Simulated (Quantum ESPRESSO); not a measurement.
# HfN(001), 4 layers against a metal electrode, stepped through the charge of the slab, part 2 of 4

What law, if any, do the results for HfN(001), 4 layers against a metal electrode follow against the charge of the slab?

Quantum ESPRESSO 7.5; plane-wave DFT, PBE, GBRV ultrasoft pseudopotentials.

So far. Step 2 (Variable-cell relaxation of the reference):  The last row is no step: it is a fresh SCF in the final cell with a new plane-wave basis, +0 meV from the row before.

### 3. Relaxing the ions of the reference

What the set-up leaves free in this member is relaxed.

System of this step: HfN(001), 4 layers. The cell holds 8 atoms: 4 Hf and 4 N. Cell: a = 3.212 Å, b = 3.212 Å, c = 21.842 Å, α = 90.0°, β = 90.0°, γ = 90.0°. It derives from HfN. Vacuum lies along c.

Contents of ref.relax.in:

```
&control
  prefix = 'ref.relax'
  outdir = './out'
  pseudo_dir = './pseudo'
  nstep = 40
  forc_conv_thr = 0.001
  calculation = 'relax'
/
&system
  ibrav = 0
  nat = 8
  ntyp = 2
  ecutwfc = 40
  ecutrho = 200
  occupations = 'smearing'
  smearing = 'mv'
  degauss = 0.02
/
&electrons
  conv_thr = 1e-08
  mixing_beta = 0.4
  electron_maxstep = 120
  mixing_mode = 'local-TF'
/
&ions
/
ATOMIC_SPECIES
  Hf  178.4900  hf_pbe_v1.uspp.F.UPF
  N   14.0070  n_pbe_v1.2.uspp.F.UPF
CELL_PARAMETERS angstrom
  3.21153019400000 0.00000000000000 0.00000000000000
  0.00000000000000 3.21153019400000 0.00000000000000
  0.00000000000000 0.00000000000000 21.84184125969383
ATOMIC_POSITIONS crystal
  Hf  0.000000000000 0.000000000000 0.343878954608
  N   0.500000000000 0.500000000000 0.343878954608
  Hf  0.500000000000 0.500000000000 0.447959651536
  N   0.000000000000 0.000000000000 0.447959651536
  Hf  0.000000000000 0.000000000000 0.552040348464
  N   0.500000000000 0.500000000000 0.552040348464
  Hf  0.500000000000 0.500000000000 0.656121045392
  N   0.000000000000 0.000000000000 0.656121045392
K_POINTS automatic
  8 8 1 0 0 0
```

The run is started by

```console
> OMP_NUM_THREADS=1 mpirun -n 4 pw.x -nk 4 -in ref.relax.in > ref.relax.out
```

The program printed:

```text
[banner, memory and clock lines left out]
Program PWSCF v.7.5 starts

          URL

     Message from routine setup:
     using ibrav=0 with symmetry is DISCOURAGED, use correct ibrav instead

     G-vector sticks info

     bravais-lattice index     =            0
     lattice parameter (alat)  =       6.0689  a.u.
     unit-cell volume          =    1520.2320 (a.u.)^3
     number of atoms/cell      =            8
     number of atomic types    =            2
     number of electrons       =        68.00
     number of Kohn-Sham states=           41
     kinetic-energy cutoff     =      40.0000  Ry
     charge density cutoff     =     200.0000  Ry
     scf convergence threshold =      1.0E-08
     mixing beta               =       0.4000
     number of iterations used =            8  local-TF  mixing
     energy convergence thresh.=      1.0E-04
     force convergence thresh. =      1.0E-03
     Exchange-correlation= SLA  PW   PBE  PBE
                           (   1   4   3   4   0   0   0)
     nstep                     =           40

     celldm(1)=   6.068913  celldm(2)=   0.000000  celldm(3)=   0.000000
     celldm(4)=   0.000000  celldm(5)=   0.000000  celldm(6)=   0.000000

     crystal axes: (cart. coord. in units of alat)
               a(1) = (   1.000000   0.000000   0.000000 )
               a(2) = (   0.000000   1.000000   0.000000 )
               a(3) = (   0.000000   0.000000   6.801070 )

     reciprocal axes: (cart. coord. in units 2 pi/alat)
               b(1) = (  1.000000  0.000000  0.000000 )
               b(2) = (  0.000000  1.000000  0.000000 )
               b(3) = (  0.000000  0.000000  0.147036 )

     PseudoPot. # 1 for Hf read from file:
     ./pseudo/hf_pbe_v1.uspp.F.UPF
     Pseudo is Ultrasoft + core correction, Zval = 12.0
     Generated by new atomic code, or converted to UPF format
     Using radial grid of  921 points,  8 beta functions with:
                l(1) =   0
                l(2) =   0
                l(3) =   0
                l(4) =   1
                l(5) =   1
                l(6) =   2
                l(7) =   2
                l(8) =   3
     Q(r) pseudized with  6 coefficients,  rinner =    1.200   1.200   1.200
                                                       1.200   1.200   1.200
                                                       1.200

     PseudoPot. # 2 for N  read from file:
     ./pseudo/n_pbe_v1.2.uspp.F.UPF
     Pseudo is Ultrasoft + core correction, Zval =  5.0
     Generated by new atomic code, or converted to UPF format
     Using radial grid of  729 points,  4 beta functions with:
                l(1) =   0
                l(2) =   0
                l(3) =   1
                l(4) =   1
     Q(r) pseudized with  8 coefficients,  rinner =    0.900   0.900   0.900

     atomic species   valence    mass     pseudopotential
     Hf               12.00   178.49000     Hf( 1.00)
     N                 5.00    14.00700     N ( 1.00)

     16 Sym. Ops., with inversion, found ( 8 have fractional translation)

   Cartesian axes

     site n.     atom                  positions (alat units)
         1        Hf     tau(   1) = (   0.0000000   0.0000000   2.3387448  )
         2        N      tau(   2) = (   0.5000000   0.5000000   2.3387448  )
         3        Hf     tau(   3) = (   0.5000000   0.5000000   3.0466049  )
         4        N      tau(   4) = (   0.0000000   0.0000000   3.0466049  )
         5        Hf     tau(   5) = (   0.0000000   0.0000000   3.7544650  )
         6        N      tau(   6) = (   0.5000000   0.5000000   3.7544650  )
         7        Hf     tau(   7) = (   0.5000000   0.5000000   4.4623251  )
         8        N      tau(   8) = (   0.0000000   0.0000000   4.4623251  )

     number of k points=    15  Marzari-Vanderbilt smearing, width (Ry)=  0.0200
                       cart. coord. in units 2pi/alat
        k(    1) = (   0.0000000   0.0000000   0.0000000), wk =   0.0312500
        k(    2) = (   0.0000000   0.1250000   0.0000000), wk =   0.1250000
        k(    3) = (   0.0000000   0.2500000   0.0000000), wk =   0.1250000
        k(    4) = (   0.0000000   0.3750000   0.0000000), wk =   0.1250000
        k(    5) = (   0.0000000  -0.5000000   0.0000000), wk =   0.0625000
        k(    6) = (   0.1250000   0.1250000   0.0000000), wk =   0.1250000
        k(    7) = (   0.1250000   0.2500000   0.0000000), wk =   0.2500000
        k(    8) = (   0.1250000   0.3750000   0.0000000), wk =   0.2500000
        k(    9) = (   0.1250000  -0.5000000   0.0000000), wk =   0.1250000
        k(   10) = (   0.2500000   0.2500000   0.0000000), wk =   0.1250000
        k(   11) = (   0.2500000   0.3750000   0.0000000), wk =   0.2500000
        k(   12) = (   0.2500000  -0.5000000   0.0000000), wk =   0.1250000
        k(   13) = (   0.3750000   0.3750000   0.0000000), wk =   0.1250000
        k(   14) = (   0.3750000  -0.5000000   0.0000000), wk =   0.1250000
        k(   15) = (  -0.5000000  -0.5000000   0.0000000), wk =   0.0312500

     Dense  grid:    72785 G-vectors     FFT dimensions: (  30,  30, 192)

     Smooth grid:    51999 G-vectors     FFT dimensions: (  30,  30, 180)

     Check: negative core charge=   -0.000019

     Initial potential from superposition of free atoms

     starting charge      60.0000, renormalised to      68.0000

     negative rho (up, down):  4.789E-01 0.000E+00
     Starting wfcs are   68 randomized atomic wfcs

     per-process dynamical memory:    91.6 Mb

     Self-consistent Calculation

     iteration #  1     ecut=    40.00 Ry     beta= 0.40
     Davidson diagonalization with overlap
     ethr =  1.00E-02,  avg # of iterations =  7.4

     negative rho (up, down):  4.468E-01 0.000E+00

     total energy              =    -718.35248102 Ry
     estimated scf accuracy    <      21.07921784 Ry

     iteration #  2     ecut=    40.00 Ry     beta= 0.40
     Davidson diagonalization with overlap
     ethr =  1.00E-02,  avg # of iterations =  1.2

     negative rho (up, down):  4.270E-01 0.000E+00

     total energy              =    -717.51913686 Ry
     estimated scf accuracy    <       4.88271908 Ry

     iteration #  3     ecut=    40.00 Ry     beta= 0.40
     Davidson diagonalization with overlap
     ethr =  7.18E-03,  avg # of iterations =  2.4

     negative rho (up, down):  4.039E-01 0.000E+00

     total energy              =    -717.24391743 Ry
     estimated scf accuracy    <       1.19809720 Ry

     iteration #  4     ecut=    40.00 Ry     beta= 0.40
     Davidson diagonalization with overlap
     ethr =  1.76E-03,  avg # of iterations =  7.3

[...]
Total force =     0.004166     Total SCF correction =     0.000029
     Energy error            =      9.8E-05 Ry
     Gradient error          =      2.4E-03 Ry/Bohr

     number of scf cycles    =   7
     number of bfgs steps    =   6

     energy             old  =    -717.2851696862 Ry
     energy             new  =    -717.2852679936 Ry

     CASE: energy            _new < energy            _old

     new trust radius        =       0.0096118426 bohr
     new conv_thr            =            1.0E-10 Ry

ATOMIC_POSITIONS (crystal)
Hf               0.0000000000        0.0000000000        0.3484007494
N                0.5000000000        0.5000000000        0.3416475583
Hf               0.5000000000        0.5000000000        0.4495167916
N                0.0000000000        0.0000000000        0.4460546957
Hf               0.0000000000        0.0000000000        0.5504832084
N                0.5000000000        0.5000000000        0.5539453043
Hf               0.5000000000        0.5000000000        0.6515992506
N                0.0000000000        0.0000000000        0.6583524417

     XML data file
     NEW-OLD atomic charge density approx. for the potential

     Check: negative core charge=   -0.000018

     negative rho (up, down):  4.415E-01 0.000E+00

     per-process dynamical memory:   104.7 Mb

     Self-consistent Calculation

     iteration #  1     ecut=    40.00 Ry     beta= 0.40
     Davidson diagonalization with overlap
     ethr =  1.00E-06,  avg # of iterations =  6.9

     negative rho (up, down):  4.416E-01 0.000E+00

     total energy              =    -717.28555833 Ry
     estimated scf accuracy    <       0.01089457 Ry

     iteration #  2     ecut=    40.00 Ry     beta= 0.40
     Davidson diagonalization with overlap
     ethr =  1.60E-05,  avg # of iterations =  1.0

     negative rho (up, down):  4.417E-01 0.000E+00

     total energy              =    -717.28489401 Ry
     estimated scf accuracy    <       0.00527259 Ry

     iteration #  3     ecut=    40.00 Ry     beta= 0.40
     Davidson diagonalization with overlap
     ethr =  7.75E-06,  avg # of iterations =  3.3

     negative rho (up, down):  4.416E-01 0.000E+00

     total energy              =    -717.28528353 Ry
     estimated scf accuracy    <       0.00011790 Ry

     iteration #  4     ecut=    40.00 Ry     beta= 0.40
     Davidson diagonalization with overlap
     ethr =  1.73E-07,  avg # of iterations =  2.5

     negative rho (up, down):  4.416E-01 0.000E+00

     total energy              =    -717.28529901 Ry
     estimated scf accuracy    <       0.00008821 Ry

     iteration #  5     ecut=    40.00 Ry     beta= 0.40
     Davidson diagonalization with overlap
     ethr =  1.30E-07,  avg # of iterations =  2.1

     negative rho (up, down):  4.416E-01 0.000E+00

     total energy              =    -717.28530333 Ry
     estimated scf accuracy    <       0.00000589 Ry

     iteration #  6     ecut=    40.00 Ry     beta= 0.40
     Davidson diagonalization with overlap
     ethr =  8.66E-09,  avg # of iterations =  4.2

     negative rho (up, down):  4.416E-01 0.000E+00

     total energy              =    -717.28530311 Ry
     estimated scf accuracy    <       0.00000311 Ry

     iteration #  7     ecut=    40.00 Ry     beta= 0.40
     Davidson diagonalization with overlap
     ethr =  4.58E-09,  avg # of iterations =  2.0

     negative rho (up, down):  4.416E-01 0.000E+00

     total energy              =    -717.28530243 Ry
     estimated scf accuracy    <       0.00000149 Ry

     iteration #  8     ecut=    40.00 Ry     beta= 0.40
     Davidson diagonalization with overlap
     ethr =  2.20E-09,  avg # of iterations =  3.8

     negative rho (up, down):  4.416E-01 0.000E+00

     total energy              =    -717.28530265 Ry
     estimated scf accuracy    <       0.00000294 Ry

     iteration #  9     ecut=    40.00 Ry     beta= 0.40
     Davidson diagonalization with overlap
     ethr =  2.20E-09,  avg # of iterations =  1.3

     negative rho (up, down):  4.416E-01 0.000E+00

     total energy              =    -717.28530259 Ry
     estimated scf accuracy    <       0.00000070 Ry

     iteration # 10     ecut=    40.00 Ry     beta= 0.40
     Davidson diagonalization with overlap
     ethr =  1.04E-09,  avg # of iterations =  3.1

     negative rho (up, down):  4.416E-01 0.000E+00

     total energy              =    -717.28530265 Ry
     estimated scf accuracy    <       0.00000002 Ry

     iteration # 11     ecut=    40.00 Ry     beta= 0.40
     Davidson diagonalization with overlap
     ethr =  2.79E-11,  avg # of iterations =  5.0

     negative rho (up, down):  4.416E-01 0.000E+00

     total energy              =    -717.28530266 Ry
     estimated scf accuracy    <       0.00000003 Ry

     iteration # 12     ecut=    40.00 Ry     beta= 0.40
     Davidson diagonalization with overlap
     ethr =  2.79E-11,  avg # of iterations =  2.8

     negative rho (up, down):  4.416E-01 0.000E+00

     total energy              =    -717.28530266 Ry
     estimated scf accuracy    <          7.4E-10 Ry

     iteration # 13     ecut=    40.00 Ry     beta= 0.40
     Davidson diagonalization with overlap
     ethr =  1.08E-12,  avg # of iterations =  4.3

     negative rho (up, down):  4.416E-01 0.000E+00

     total energy              =    -717.28530266 Ry
     estimated scf accuracy    <          5.7E-10 Ry

     iteration # 14     ecut=    40.00 Ry     beta= 0.40
     Davidson diagonalization with overlap
     ethr =  8.45E-13,  avg # of iterations =  2.1

     negative rho (up, down):  4.416E-01 0.000E+00

     End of self-consistent calculation

          k = 0.0000 0.0000 0.0000 (  6459 PWs)   bands (ev):

   -56.6983 -56.6981 -56.3878 -56.3427 -25.7414 -25.7058 -25.2872 -25.2169
   -25.2169 -25.1912 -25.1912 -25.0225 -25.0225 -24.9163 -24.8753 -24.8753
   -10.9013 -10.3003  -9.5271  -9.4071  -0.1052   0.2640   1.7094   2.0418
     2.3039   2.3039   2.3291   2.3291   2.6760   3.4440   3.4440   3.5408
     3.5457   3.5457   4.7011   5.7130   6.1284   6.3863   6.3863   6.7749
     7.6828

          k = 0.0000 0.1250 0.0000 (  6486 PWs)   bands (ev):

   -56.6954 -56.6952 -56.3835 -56.3418 -25.7247 -25.7137 -25.3825 -25.2850
   -25.2011 -25.1831 -25.1797 -25.1174 -25.0138 -24.9310 -24.8862 -24.8755
   -10.6853 -10.1226  -9.3397  -9.2221  -0.2601   0.1087   1.1817   1.3362
     1.8037   1.8635   1.8693   2.0308   2.3507   2.4637   2.9171   2.9838
     3.8801   4.5771   5.4712   6.2381   6.2583   6.3823   6.5396   7.1052
     7.8959

          k = 0.0000 0.2500 0.0000 (  6492 PWs)   bands (ev):

   -56.6884 -56.6883 -56.3724 -56.3404 -25.7483 -25.6956 -25.5577 -25.4540
   -25.2607 -25.2505 -25.1622 -25.1509 -24.9965 -24.9907 -24.8851 -24.8792
   -10.1274  -9.6773  -8.8554  -8.7491  -0.9181  -0.6766   0.1776   0.3908
     0.9792   0.9866   1.0193   1.0876   1.7030   1.8435   1.9717   2.0004
     5.4755   6.0742   6.0883   6.7044   7.0089   7.0833   7.6858   7.6965
     8.3033

          k = 0.0000 0.3750 0.0000 (  6452 PWs)   bands (ev):

   -56.6814 -56.6813 -56.3588 -56.3414 -25.8069 -25.7544 -25.6636 -25.6216
   -25.3592 -25.3288 -25.1227 -25.1203 -24.9947 -24.9582 -24.9190 -24.8938
    -9.4758  -9.2141  -8.2993  -8.2272  -1.8288  -1.7349  -0.7149  -0.6161
     0.3071   0.3326   0.4508   0.5243   1.2531   1.2630   1.5086   1.5876
     6.5460   7.1324   7.5119   7.7602   8.0415   8.3233   8.7947   8.9063
     9.0021

          k = 0.0000-0.5000 0.0000 (  6488 PWs)   bands (ev):

   -56.6784 -56.6784 -56.3475 -56.3475 -25.8258 -25.8258 -25.6920 -25.6920
   -25.3647 -25.3647 -25.1068 -25.1068 -24.9630 -24.9630 -24.9226 -24.9226
    -9.0891  -9.0891  -8.0130  -8.0130  -2.2065  -2.2065  -1.1155  -1.1155
     0.0706   0.0706   0.3705   0.3705   0.9965   0.9965   1.4526   1.4526
     7.1722   7.1722   8.6076   8.6076   8.6953   8.6953   9.2328   9.2333
     9.5290

          k = 0.1250 0.1250 0.0000 (  6473 PWs)   bands (ev):

   -56.6925 -56.6924 -56.3793 -56.3407 -25.7145 -25.7096 -25.4074 -25.
[key lines of the parts left out:]
the Fermi energy is     6.2600 ev
convergence has been achieved in  17 iterations
```

The job ended after 5.7 min (4 MPI ranks of Intel Xeon Platinum 8375C at 2.90GHz (Ice Lake), shared host; peak memory 0.95 GiB; 23 min of CPU time).

The steps of the relaxation:

```tsv
step	energy less that of the first step (eV)	largest force (eV/Å)
1	0.0000	1.3763
2	-0.1101	0.9883
3	-0.1834	0.4937
4	-0.2063	0.2342
5	-0.2085	0.1684
6	-0.2101	0.1086
7	-0.2114	0.0611
8	-0.2119	0.0665
9	-0.2123	0.0593
10	-0.2127	0.0432
11	-0.2131	0.0178
```

The atoms that moved most (Å):

```tsv
atom	dx	dy	dz	length
Hf7	0.000	0.000	-0.107	0.107
Hf1	0.000	0.000	0.107	0.107
N6	0.000	0.000	0.045	0.045
N4	0.000	0.000	-0.045	0.045
Hf5	0.000	0.000	-0.041	0.041
Hf3	0.000	0.000	0.041	0.041
N8	0.000	0.000	0.036	0.036
N2	0.000	0.000	-0.036	0.036
```

The relaxation lowers the energy by 27 meV an atom.

Numbers from this step:

| Quantity | Value |
| --- | --- |
| free energy | -9759.1649 eV |
| Fermi energy | 6.272 eV |

(Continued in part 3 of 4.)

[Logs are printed without paths, hosts, clocks, repeated set-up lines and the standing remarks that a program may print on its own settings, such as how far it seeks lower states.]

[Hosts, paths, dates, database ids (printed as entryN), source tags and the programs' standing remarks are cut or masked in the printed files.]

[Maps of the electrostatic potential energy from the unnamed code leave out the sawtooth potential of an applied field or a dipole correction, so their vacuum need not be flat; planar profiles and work functions include it.]
